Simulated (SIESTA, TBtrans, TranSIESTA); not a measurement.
# Green-function transport: Pt(111) with the stacking steps -, first of a series

How does the conductance change along a series of junctions, the first being Pt(111) with the stacking steps -? The current runs along the third cell vector; the first and last atoms are layers of the leads.

Program: SIESTA 5.4.2, TranSIESTA 5.4.2 and TBtrans 5.4.2. Level of theory: PBE, numerical atomic orbitals (DZP), PseudoDojo norm-conserving files converted to PSML; Green functions with half-infinite leads, in the first sound run; inputs show where later runs differ. Results are calculated unless marked as measured.

Report form: the programs' logs are mostly left out.

**1. The structure**

The cell holds 14 atoms: 14 Pt. Its edges and angles: a = 2.807 Å, b = 2.807 Å, c = 32.089 Å, α = 90.0°, β = 90.0°, γ = 60.0°. Regions: left electrode layer, 3 atoms (3 Pt); scattering region, 8 atoms (8 Pt); right electrode layer, 3 atoms (3 Pt). The structure's axis is c.

As a file:

```xyz
14
Lattice="2.8072 0.0000 0.0000 1.4036 2.4311 0.0000 0.0000 0.0000 32.0891" Properties=species:S:1:pos:R:3 pbc="T T T"
Pt    0.0000    0.0000    1.1460
Pt    1.4036    0.8104    3.4381
Pt    2.8072    1.6207    5.7302
Pt    0.0000    0.0000    8.0223
Pt    1.4036    0.8104   10.3144
Pt    2.8072    1.6207   12.6064
Pt    1.4036    0.8104   14.8985
Pt    2.8072    1.6207   17.1906
Pt    0.0000    0.0000   19.4827
Pt    1.4036    0.8104   21.7748
Pt    2.8072    1.6207   24.0668
Pt    0.0000    0.0000   26.3589
Pt    1.4036    0.8104   28.6510
Pt    2.8072    1.6207   30.9431
```

**2. The electrode**

The half-infinite leads enter through self-energies, which come from the Hamiltonian of one bulk principal layer. This run also gives the lead's Fermi level, to which the junction is matched.

ELEC.fdf

```
SystemLabel ELEC
NumberOfAtoms 3
NumberOfSpecies 1
%block ChemicalSpeciesLabel
  1 78 Pt
%endblock ChemicalSpeciesLabel
LatticeConstant 1.0 Ang
%block LatticeVectors
  2.807214 0.000000 0.000000
  1.403607 2.431119 0.000000
  0.000000 0.000000 6.876242
%endblock LatticeVectors
AtomicCoordinatesFormat Ang
%block AtomicCoordinatesAndAtomicSpecies
  0.000000 0.000000 1.146040 1
  1.403607 0.810373 3.438121 1
  2.807214 1.620746 5.730201 1
%endblock AtomicCoordinatesAndAtomicSpecies
XC.Functional GGA
XC.Authors PBE
PAO.BasisSize DZP
PAO.EnergyShift 0.01 Ry
PAO.SplitNorm 0.15
Mesh.Cutoff 300 Ry
ElectronicTemperature 300 K
Spin non-polarized
MaxSCFIterations 200
SCF.MustConverge true
SCF.DM.Tolerance 0.0001
SCF.H.Tolerance 0.001 eV
SCF.Mixer.Method Pulay
SCF.Mixer.Weight 0.05
SCF.Mixer.History 10
WriteMullikenPop 1
%block kgrid.MonkhorstPack
  10 0 0 0.0
  0 10 0 0.0
  0 0 14 0.0
%endblock kgrid.MonkhorstPack
Diag.ParallelOverK true
TS.HS.Save true
TS.DE.Save true
```

Command:

```sh
$ OMP_NUM_THREADS=1 mpirun -n 4 siesta ELEC.fdf > s0.lead.out
```

Run time: 9.8 s. Hardware: 4 MPI ranks of Arm Neoverse V1, shared host; peak memory 0.65 GiB.

Numbers from this step:

```yaml
free_energy: -10657.4447 eV
fermi_energy: -2.042 eV
orbitals: 57
largest_coupling_past_the_next_principal_layer: 0 eV
```

SIESTA lists orbital radii in bohr. The longest on the lead's atoms, 6.39 bohr, is 3.38 Å, so two such orbitals overlap up to 6.77 Å; the nearest atoms of layers two apart are 9.31 Å apart. The projectors of the pseudopotentials let the Hamiltonian reach a little farther than the overlap.

The open system couples each principal layer to its neighbours alone. The stored Hamiltonian has no element past the next layer.

**3. Self-consistent junction, 0 V, 14 atoms, case reversed stacking steps 1**

This step: PBE, numerical atomic orbitals (DZP), PseudoDojo norm-conserving files converted to PSML; open system by non-equilibrium Green functions (TranSIESTA 5.4.2).

Now the junction itself. A periodic cycle gives a start, then the density is found from Green functions with open boundaries, summed on a complex contour that starts below the deepest valence shell.

DEV.fdf

```
SystemLabel DEV
NumberOfAtoms 14
NumberOfSpecies 1
%block ChemicalSpeciesLabel
  1 78 Pt
%endblock ChemicalSpeciesLabel
LatticeConstant 1.0 Ang
%block LatticeVectors
  2.807214 0.000000 0.000000
  1.403607 2.431119 0.000000
  0.000000 0.000000 32.089128
%endblock LatticeVectors
AtomicCoordinatesFormat Ang
%block AtomicCoordinatesAndAtomicSpecies
  0.000000 0.000000 1.146040 1
  1.403607 0.810373 3.438121 1
  2.807214 1.620746 5.730201 1
  0.000000 0.000000 8.022282 1
  1.403607 0.810373 10.314363 1
  2.807214 1.620746 12.606443 1
  1.403607 0.810373 14.898524 1
  2.807214 1.620746 17.190604 1
  0.000000 0.000000 19.482685 1
  1.403607 0.810373 21.774765 1
  2.807214 1.620746 24.066846 1
  0.000000 0.000000 26.358927 1
  1.403607 0.810373 28.651007 1
  2.807214 1.620746 30.943088 1
%endblock AtomicCoordinatesAndAtomicSpecies
XC.Functional GGA
XC.Authors PBE
PAO.BasisSize DZP
PAO.EnergyShift 0.01 Ry
PAO.SplitNorm 0.15
Mesh.Cutoff 300 Ry
ElectronicTemperature 300 K
Spin non-polarized
MaxSCFIterations 200
SCF.MustConverge true
SCF.DM.Tolerance 0.002
SCF.H.Tolerance 0.03 eV
TS.SCF.DM.Tolerance 0.0001
TS.SCF.H.Tolerance 2.205e-04 Ry
SCF.Mixer.Method Pulay
SCF.Mixer.Weight 0.05
SCF.Mixer.History 10
WriteMullikenPop 1
%block kgrid.MonkhorstPack
  10 0 0 0.0
  0 10 0 0.0
  0 0 2 0.0
%endblock kgrid.MonkhorstPack
%block TS.Elecs
  Left
  Right
%endblock TS.Elecs
%block TS.Elec.Left
  HS ELEC.TSHS
  DM-init bulk
  chemical-potential Left
  semi-inf-direction -A3
  electrode-position 1
  bulk true
  Eta 0.0001 eV
  Out-of-core true
  tbt.Out-of-core false
%endblock TS.Elec.Left
%block TS.Elec.Right
  HS ELEC.TSHS
  DM-init bulk
  chemical-potential Right
  semi-inf-direction +A3
  electrode-position end -1
  bulk true
  Eta 0.0001 eV
  Out-of-core true
  tbt.Out-of-core false
%endblock TS.Elec.Right
%block TS.ChemPots
  Left
  Right
%endblock TS.ChemPots
%block TS.ChemPot.Left
  mu V/2
  contour.eq
    begin
      C-Left
      T-Left
    end
%endblock TS.ChemPot.Left
%block TS.Contour.C-Left
  part circle
  from -120.0 eV + V/2 to -10 kT + V/2
  points 40
  method g-legendre
%endblock TS.Contour.C-Left
%block TS.Contour.T-Left
  part tail
  from prev to inf
  points 10
  method g-fermi
%endblock TS.Contour.T-Left
%block TS.ChemPot.Right
  mu -V/2
  contour.eq
    begin
      C-Right
      T-Right
    end
%endblock TS.ChemPot.Right
%block TS.Contour.C-Right
  part circle
  from -120.0 eV - V/2 to -10 kT - V/2
  points 40
  method g-legendre
%endblock TS.Contour.C-Right
%block TS.Contour.T-Right
  part tail
  from prev to inf
  points 10
  method g-fermi
%endblock TS.Contour.T-Right
TS.Elecs.Neglect.Principal true
TS.Contours.Eq.Pole 2.5 eV
%block TS.Contours.nEq
  neq
%endblock TS.Contours.nEq
%block TS.Contour.nEq.neq
  part line
  from -|V|/2 - 5 kT to |V|/2 + 5 kT
  delta 0.02 eV
  method mid-rule
%endblock TS.Contour.nEq.neq
Diag.ParallelOverK true
SaveElectrostaticPotential true
DM.UseSaveDM true
SolutionMethod transiesta
TS.Voltage 0 eV
TS.SCF.dQ.Converge false
TS.Contours.nEq.Eta 0.005 eV
```

Command:

```sh
$ OMP_NUM_THREADS=1 mpirun -n 4 siesta DEV.fdf > s0.scf0.out
```

It took 2.2 min on 4 MPI ranks; peak memory 0.88 GiB.

This step gave:

| Item | Value |
| --- | --- |
| orbitals | 266 |
| excess charge of the open region | 9.50e-4 e |

The open region is not held to a fixed charge; it ends 9.5e-4 electron over neutrality, which is small.

**4. Transmission at zero bias, 14 atoms, case reversed stacking steps 1**

This step: PBE, numerical atomic orbitals (DZP), PseudoDojo norm-conserving files converted to PSML; open system by non-equilibrium Green functions (TBtrans 5.4.2).

With the Hamiltonian fixed, the transmission follows on an energy grid along the real axis; no further self-consistency is needed.

TBT.fdf

```
TS.Voltage 0 eV
%block TBT.k
  18 0 0 0.0
  0 18 0 0.0
  0 0 1 0.0
%endblock TBT.k
%block TBT.Contour.line
  from -1.02 eV to 1.02 eV
  delta 0.04 eV
  method mid-rule
%endblock TBT.Contour.line
TBT.T.Bulk true
TBT.DOS.Gf true
TBT.T.Eig 0
TBT.Elecs.Eta 0.0001 eV
%include DEV.fdf
```

Command:

```sh
$ OMP_NUM_THREADS=1 mpirun -n 4 tbtrans TBT.fdf > s0.tbt0.out
```

Wall time 59 s (4 MPI ranks); peak memory 0.18 GiB.

Numbers from this step:

- transmission at the Fermi level: 1.159
- open channels of the lead: 1.717
- conductance: 1.178 G₀
- conductance per area: 1.34e15 S/m²

One spin. The transmission by energy, zero at the Fermi level:

| energy (eV) | transmission |
| --- | --- |
| -1.000 | 1.27 |
| -0.960 | 1.30 |
| -0.880 | 1.26 |
| -0.840 | 1.23 |
| -0.800 | 1.22 |
| -0.720 | 1.17 |
| -0.680 | 1.17 |
| -0.640 | 1.26 |
| -0.560 | 1.37 |
| -0.520 | 1.42 |
| -0.440 | 1.51 |
| -0.400 | 1.50 |
| -0.360 | 1.42 |
| -0.280 | 1.65 |
| -0.240 | 1.69 |
| -0.200 | 1.63 |
| -0.120 | 1.30 |
| -0.080 | 1.32 |
| -0.040 | 1.19 |
| 0.000 | 1.16 |
| 0.040 | 1.18 |
| 0.080 | 1.10 |
| 0.120 | 0.934 |
| 0.200 | 0.752 |
| 0.240 | 0.672 |
| 0.280 | 0.646 |
| 0.360 | 0.579 |
| 0.400 | 0.563 |
| 0.440 | 0.545 |
| 0.520 | 0.547 |
| 0.560 | 0.547 |
| 0.640 | 0.546 |
| 0.680 | 0.543 |
| 0.720 | 0.541 |
| 0.800 | 0.554 |
| 0.840 | 0.572 |
| 0.880 | 0.600 |
| 0.960 | 0.669 |
| 1.000 | 0.629 |

At the mean Fermi level; k in fractions of b1, b2. Transmission by k, the first 40 of 164 rows:

| k1 | k2 | weight | t |
| --- | --- | --- | --- |
| -0.4444 | -3.24e-18 | 0.006173 | 2.5 |
| -0.3889 | -3.38e-17 | 0.006173 | 2.329 |
| -0.3333 | -8.64e-18 | 0.006173 | 1.899 |
| -0.2778 | -6.44e-18 | 0.006173 | 1.888 |
| -0.2222 | -1.62e-18 | 0.006173 | 1.791 |
| -0.1667 | -4.32e-18 | 0.006173 | 1.554 |
| -0.1111 | -8.09e-19 | 0.006173 | 1.233 |
| -0.05556 | -4.04e-19 | 0.006173 | 1.018 |
| 0 | 0 | 0.003086 | 0.06793 |
| 0.5 | 8.06e-18 | 0.003086 | 0.8207 |
| -0.4444 | 0.05556 | 0.006173 | 0.9851 |
| -0.3889 | 0.05556 | 0.006173 | 0.5938 |
| -0.3333 | 0.05556 | 0.006173 | 2.546 |
| -0.2778 | 0.05556 | 0.006173 | 1.66 |
| -0.2222 | 0.05556 | 0.006173 | 1.478 |
| -0.1667 | 0.05556 | 0.006173 | 0.6321 |
| -0.1111 | 0.05556 | 0.006173 | 0.8955 |
| -0.05556 | 0.05556 | 0.006173 | 0.9184 |
| 0 | 0.05556 | 0.006173 | 1.018 |
| 0.05556 | 0.05556 | 0.006173 | 1.018 |
| 0.1111 | 0.05556 | 0.006173 | 0.9184 |
| 0.1667 | 0.05556 | 0.006173 | 0.8955 |
| 0.2222 | 0.05556 | 0.006173 | 0.6316 |
| 0.2778 | 0.05556 | 0.006173 | 1.478 |
| 0.3333 | 0.05556 | 0.006173 | 1.66 |
| 0.3889 | 0.05556 | 0.006173 | 2.546 |
| 0.4444 | 0.05556 | 0.006173 | 0.59 |
| 0.5 | 0.05556 | 0.006173 | 0.9857 |
| -0.4444 | 0.1111 | 0.006173 | 0.1319 |
| -0.3889 | 0.1111 | 0.006173 | 1.33 |
| -0.3333 | 0.1111 | 0.006173 | 0.9884 |
| -0.2778 | 0.1111 | 0.006173 | 1.426 |
| -0.2222 | 0.1111 | 0.006173 | 0.5038 |
| -0.1667 | 0.1111 | 0.006173 | 0.7727 |
| -0.1111 | 0.1111 | 0.006173 | 0.8541 |
| -0.05556 | 0.1111 | 0.006173 | 0.8955 |
| 0 | 0.1111 | 0.006173 | 1.233 |
| 0.05556 | 0.1111 | 0.006173 | 0.9184 |
| 0.1111 | 0.1111 | 0.006173 | 1.233 |
| 0.1667 | 0.1111 | 0.006173 | 0.8955 |

Mulliken DOS an atom, one spin over height of the atomic layer and energy from the Fermi level.

Values in states/eV, 22 rows by 8 columns, each cell a mean:
```
0.33 0.26 0.20 0.20 0.26 0.33 0.34 0.33
0.20 0.22 0.23 0.23 0.22 0.19 0.17 0.17
0.14 0.16 0.17 0.17 0.16 0.13 0.13 0.15
0.11 0.12 0.13 0.13 0.11 0.11 0.11 0.11
0.11 0.10 0.12 0.12 0.10 0.10 0.11 0.11
0.10 0.09 0.10 0.10 0.09 0.09 0.09 0.09
0.19 0.16 0.13 0.13 0.16 0.17 0.19 0.23
0.46 0.38 0.27 0.27 0.38 0.43 0.47 0.52
0.69 0.67 0.61 0.61 0.67 0.65 0.59 0.57
0.85 0.87 1.07 1.07 0.87 0.81 0.75 0.78
1.09 1.04 1.15 1.15 1.04 1.04 1.05 1.14
1.19 1.11 1.01 1.01 1.11 1.13 1.11 1.15
1.10 1.12 1.09 1.09 1.12 1.04 1.10 1.17
1.00 0.95 0.91 0.91 0.95 0.95 0.95 1.05
0.79 0.81 0.85 0.85 0.81 0.75 0.69 0.70
0.76 0.80 0.87 0.87 0.80 0.73 0.75 0.81
0.79 0.78 0.83 0.83 0.78 0.76 0.83 0.88
0.64 0.68 0.78 0.78 0.68 0.62 0.68 0.70
0.44 0.49 0.62 0.62 0.49 0.42 0.47 0.47
0.47 0.61 0.63 0.63 0.61 0.45 0.49 0.51
0.67 0.65 0.68 0.68 0.65 0.65 0.67 0.68
0.81 0.72 0.72 0.72 0.72 0.79 0.76 0.77
```
Columns: height of the atomic layer (Å) from 8.02 to 24.1; rows upwards: energy from the Fermi level (eV) from -1 to 1.

One spin. Open channels of the lead against energy, zero at the Fermi level:

| energy (eV) | open channels of the lead |
| --- | --- |
| -1.000 | 1.68 |
| -0.920 | 1.68 |
| -0.880 | 1.68 |
| -0.800 | 1.57 |
| -0.720 | 1.52 |
| -0.640 | 1.59 |
| -0.600 | 1.64 |
| -0.520 | 1.76 |
| -0.440 | 1.89 |
| -0.360 | 1.76 |
| -0.320 | 1.76 |
| -0.240 | 2.07 |
| -0.160 | 2.11 |
| -0.120 | 1.94 |
| -0.040 | 1.84 |
| 0.000 | 1.72 |
| 0.040 | 1.75 |
| 0.120 | 1.36 |
| 0.160 | 1.16 |
| 0.240 | 1.05 |
| 0.320 | 1.03 |
| 0.360 | 0.768 |
| 0.440 | 0.583 |
| 0.520 | 0.583 |
| 0.600 | 0.620 |
| 0.640 | 0.620 |
| 0.720 | 0.657 |
| 0.800 | 0.694 |
| 0.880 | 0.694 |
| 0.920 | 0.767 |
| 1.000 | 0.731 |

One spin; device region. The density of states, device by energy, zero at the Fermi level; read off at these points:

| energy (eV) | density of states, device (states/eV) |
| --- | --- |
| -1.000 | 5.78 |
| -0.960 | 6.36 |
| -0.920 | 5.59 |
| -0.880 | 5.61 |
| -0.800 | 4.45 |
| -0.720 | 3.76 |
| -0.640 | 5.63 |
| -0.600 | 5.09 |
| -0.520 | 5.86 |
| -0.480 | 7.27 |
| -0.440 | 6.88 |
| -0.360 | 6.01 |
| -0.320 | 5.95 |
| -0.240 | 7.97 |
| -0.160 | 8.44 |
| -0.120 | 9.34 |
| -0.040 | 8.79 |
| 0.000 | 8.23 |
| 0.040 | 9.01 |
| 0.120 | 7.30 |
| 0.160 | 6.72 |
| 0.240 | 4.79 |
| 0.320 | 3.47 |
| 0.360 | 2.15 |
| 0.440 | 0.777 |
| 0.520 | 0.740 |
| 0.600 | 0.879 |
| 0.640 | 0.905 |
| 0.720 | 0.971 |
| 0.800 | 1.28 |
| 0.880 | 1.56 |
| 0.920 | 1.89 |
| 0.960 | 2.94 |
| 1.000 | 1.71 |

The conductance is 1.18 G0. By hand: With G0 = 2e²/h = 77.48 µS, G = 1.18 × 77.48 µS = 91.2 µS, a resistance of 11.0 kΩ a cell. Per area that is a resistance of 7.5e-4 Ω µm², or 0.247 fΩ m² once the contact resistance of the lead's 1.758 channels (thermal mean) is taken off.

**5. The junction at zero bias, 16 atoms, case reversed stacking steps 2**

This step: PBE, numerical atomic orbitals (DZP), PseudoDojo norm-conserving files converted to PSML; open system by non-equilibrium Green functions (TranSIESTA 5.4.2).

System of this step: Pt(111) with the stacking steps - -. The cell holds 16 atoms: 16 Pt. Its edges and angles: a = 2.807 Å, b = 2.807 Å, c = 36.673 Å, α = 90.0°, β = 90.0°, γ = 60.0°. Regions: left electrode layer, 3 atoms (3 Pt); scattering region, 10 atoms (10 Pt); right electrode layer, 3 atoms (3 Pt). The structure's axis is c.

Changed here: reversed stacking steps 2.

Changes to DEV.fdf since step 3:

```diff
@@ -1,3 +1,3 @@
 SystemLabel DEV
-NumberOfAtoms 14
+NumberOfAtoms 16
 NumberOfSpecies 1
@@ -10,3 +10,3 @@
   1.403607 2.431119 0.000000
-  0.000000 0.000000 32.089128
+  0.000000 0.000000 36.673289
 %endblock LatticeVectors
@@ -21,9 +21,11 @@
   1.403607 0.810373 14.898524 1
-  2.807214 1.620746 17.190604 1
-  0.000000 0.000000 19.482685 1
-  1.403607 0.810373 21.774765 1
-  2.807214 1.620746 24.066846 1
-  0.000000 0.000000 26.358927 1
-  1.403607 0.810373 28.651007 1
-  2.807214 1.620746 30.943088 1
+  0.000000 0.000000 17.190604 1
+  1.403607 0.810373 19.482685 1
+  2.807214 1.620746 21.774765 1
+  0.000000 0.000000 24.066846 1
+  1.403607 0.810373 26.358927 1
+  2.807214 1.620746 28.651007 1
+  0.000000 0.000000 30.943088 1
+  1.403607 0.810373 33.235168 1
+  2.807214 1.620746 35.527249 1
 %endblock AtomicCoordinatesAndAtomicSpecies
```

Command:

```sh
$ OMP_NUM_THREADS=1 mpirun -n 4 siesta DEV.fdf > s1.scf0.out
```

The job ended after 3.1 min (4 MPI ranks; peak memory 0.91 GiB).

The open region is not held to a fixed charge; it ends 0.0011 electron over neutrality, which is small.

**6. T(E) at 0 V, 16 atoms, case reversed stacking steps 2**

This step: PBE, numerical atomic orbitals (DZP), PseudoDojo norm-conserving files converted to PSML; open system by non-equilibrium Green functions (TBtrans 5.4.2).

TBT.fdf is that of step 4.

Command:

```sh
$ OMP_NUM_THREADS=1 mpirun -n 4 tbtrans TBT.fdf > s1.tbt0.out
```

It took 60 s on 4 MPI ranks; peak memory 0.18 GiB.

One spin. The transmission by energy, zero at the Fermi level:

| energy (eV) | transmission |
| --- | --- |
| -1.000 | 1.29 |
| -0.920 | 1.25 |
| -0.800 | 1.23 |
| -0.720 | 1.29 |
| -0.600 | 1.36 |
| -0.520 | 1.48 |
| -0.440 | 1.58 |
| -0.320 | 1.56 |
| -0.280 | 1.71 |
| -0.240 | 1.70 |
| -0.160 | 1.57 |
| -0.040 | 1.25 |
| 0.000 | 1.15 |
| 0.040 | 1.19 |
| 0.160 | 0.851 |
| 0.240 | 0.784 |
| 0.320 | 0.674 |
| 0.440 | 0.545 |
| 0.520 | 0.551 |
| 0.600 | 0.558 |
| 0.720 | 0.580 |
| 0.800 | 0.596 |
| 0.920 | 0.620 |
| 1.000 | 0.640 |

The conductance is 1.20 G0, 2.0 % over that of the case reversed stacking steps 1. Per area that is a resistance of 7.3e-4 Ω µm², or 0.232 fΩ m² once the contact resistance of the lead's 1.758 channels (thermal mean) is taken off.

**7. The junction at zero bias, 15 atoms, case reversed stacking steps 3**

This step: PBE, numerical atomic orbitals (DZP), PseudoDojo norm-conserving files converted to PSML; open system by non-equilibrium Green functions (TranSIESTA 5.4.2).

System of this step: Pt(111) with the stacking steps - - -. The cell holds 15 atoms: 15 Pt. Its edges and angles: a = 2.807 Å, b = 2.807 Å, c = 34.381 Å, α = 90.0°, β = 90.0°, γ = 60.0°. Regions: left electrode layer, 3 atoms (3 Pt); scattering region, 9 atoms (9 Pt); right electrode layer, 3 atoms (3 Pt). The structure's axis is c.

Changed here: reversed stacking steps 3.

Changes to DEV.fdf since step 5:

```diff
@@ -1,3 +1,3 @@
 SystemLabel DEV
-NumberOfAtoms 16
+NumberOfAtoms 15
 NumberOfSpecies 1
@@ -10,3 +10,3 @@
   1.403607 2.431119 0.000000
-  0.000000 0.000000 36.673289
+  0.000000 0.000000 34.381209
 %endblock LatticeVectors
@@ -22,10 +22,9 @@
   0.000000 0.000000 17.190604 1
-  1.403607 0.810373 19.482685 1
-  2.807214 1.620746 21.774765 1
-  0.000000 0.000000 24.066846 1
-  1.403607 0.810373 26.358927 1
-  2.807214 1.620746 28.651007 1
-  0.000000 0.000000 30.943088 1
-  1.403607 0.810373 33.235168 1
-  2.807214 1.620746 35.527249 1
+  2.807214 1.620746 19.482685 1
+  0.000000 0.000000 21.774765 1
+  1.403607 0.810373 24.066846 1
+  2.807214 1.620746 26.358927 1
+  0.000000 0.000000 28.651007 1
+  1.403607 0.810373 30.943088 1
+  2.807214 1.620746 33.235168 1
 %endblock AtomicCoordinatesAndAtomicSpecies
```

Command:

```sh
$ OMP_NUM_THREADS=1 mpirun -n 4 siesta DEV.fdf > s2.scf0.out
```

Elapsed: 2.3 min, on 4 MPI ranks; peak memory 0.89 GiB.

The open region is not held to a fixed charge; it ends 8.2e-5 electron under neutrality, which is small.

**8. T(E) at 0 V, 15 atoms, case reversed stacking steps 3**

This step: PBE, numerical atomic orbitals (DZP), PseudoDojo norm-conserving files converted to PSML; open system by non-equilibrium Green functions (TBtrans 5.4.2).

TBT.fdf is that of step 6.

Command:

```sh
$ OMP_NUM_THREADS=1 mpirun -n 4 tbtrans TBT.fdf > s2.tbt0.out
```

Run time: 59 s. Hardware: 4 MPI ranks; peak memory 0.19 GiB.

One spin. Table of transmission by energy, zero at the Fermi level:

| energy (eV) | transmission |
| --- | --- |
| -1.000 | 1.35 |
| -0.960 | 1.41 |
| -0.920 | 1.34 |
| -0.800 | 1.24 |
| -0.720 | 1.21 |
| -0.600 | 1.26 |
| -0.520 | 1.37 |
| -0.440 | 1.37 |
| -0.320 | 1.38 |
| -0.240 | 1.57 |
| -0.160 | 1.49 |
| -0.040 | 1.37 |
| 0.000 | 1.26 |
| 0.040 | 1.22 |
| 0.160 | 0.822 |
| 0.240 | 0.656 |
| 0.320 | 0.587 |
| 0.440 | 0.543 |
| 0.520 | 0.558 |
| 0.600 | 0.579 |
| 0.720 | 0.562 |
| 0.800 | 0.572 |
| 0.920 | 0.592 |
| 1.000 | 0.601 |

The conductance is 1.26 G0, 7.3 % over that of the case reversed stacking steps 1. Per area that is a resistance of 7.0e-4 Ω µm², or 0.196 fΩ m² once the contact resistance of the lead's 1.758 channels (thermal mean) is taken off.

**9. Self-consistent junction, 0 V, 17 atoms, case reversed stacking steps 4**

This step: PBE, numerical atomic orbitals (DZP), PseudoDojo norm-conserving files converted to PSML; open system by non-equilibrium Green functions (TranSIESTA 5.4.2).

System of this step: Pt(111) with the stacking steps - - - -. The cell holds 17 atoms: 17 Pt. Its edges and angles: a = 2.807 Å, b = 2.807 Å, c = 38.965 Å, α = 90.0°, β = 90.0°, γ = 60.0°. Regions: left electrode layer, 3 atoms (3 Pt); scattering region, 11 atoms (11 Pt); right electrode layer, 3 atoms (3 Pt). The structure's axis is c.

Changed here: reversed stacking steps 4.

Changes to DEV.fdf since step 7:

```diff
@@ -1,3 +1,3 @@
 SystemLabel DEV
-NumberOfAtoms 15
+NumberOfAtoms 17
 NumberOfSpecies 1
@@ -10,3 +10,3 @@
   1.403607 2.431119 0.000000
-  0.000000 0.000000 34.381209
+  0.000000 0.000000 38.965370
 %endblock LatticeVectors
@@ -23,8 +23,10 @@
   2.807214 1.620746 19.482685 1
-  0.000000 0.000000 21.774765 1
-  1.403607 0.810373 24.066846 1
-  2.807214 1.620746 26.358927 1
-  0.000000 0.000000 28.651007 1
-  1.403607 0.810373 30.943088 1
-  2.807214 1.620746 33.235168 1
+  1.403607 0.810373 21.774765 1
+  2.807214 1.620746 24.066846 1
+  0.000000 0.000000 26.358927 1
+  1.403607 0.810373 28.651007 1
+  2.807214 1.620746 30.943088 1
+  0.000000 0.000000 33.235168 1
+  1.403607 0.810373 35.527249 1
+  2.807214 1.620746 37.819329 1
 %endblock AtomicCoordinatesAndAtomicSpecies
```

Command:

```sh
$ OMP_NUM_THREADS=1 mpirun -n 4 siesta DEV.fdf > s3.scf0.out
```

The job ended after 3.5 min (4 MPI ranks; peak memory 0.94 GiB).

The open region is not held to a fixed charge; it ends 8.7e-5 electron over neutrality, which is small.

[end of part 1 of 2]

[Logs are printed without paths, hosts, clocks, repeated set-up lines and the standing remarks that a program may print on its own settings, such as how far it seeks lower states.]

[Hosts, paths, dates, database ids (printed as entryN), source tags and the programs' standing remarks are cut or masked in the printed files.]
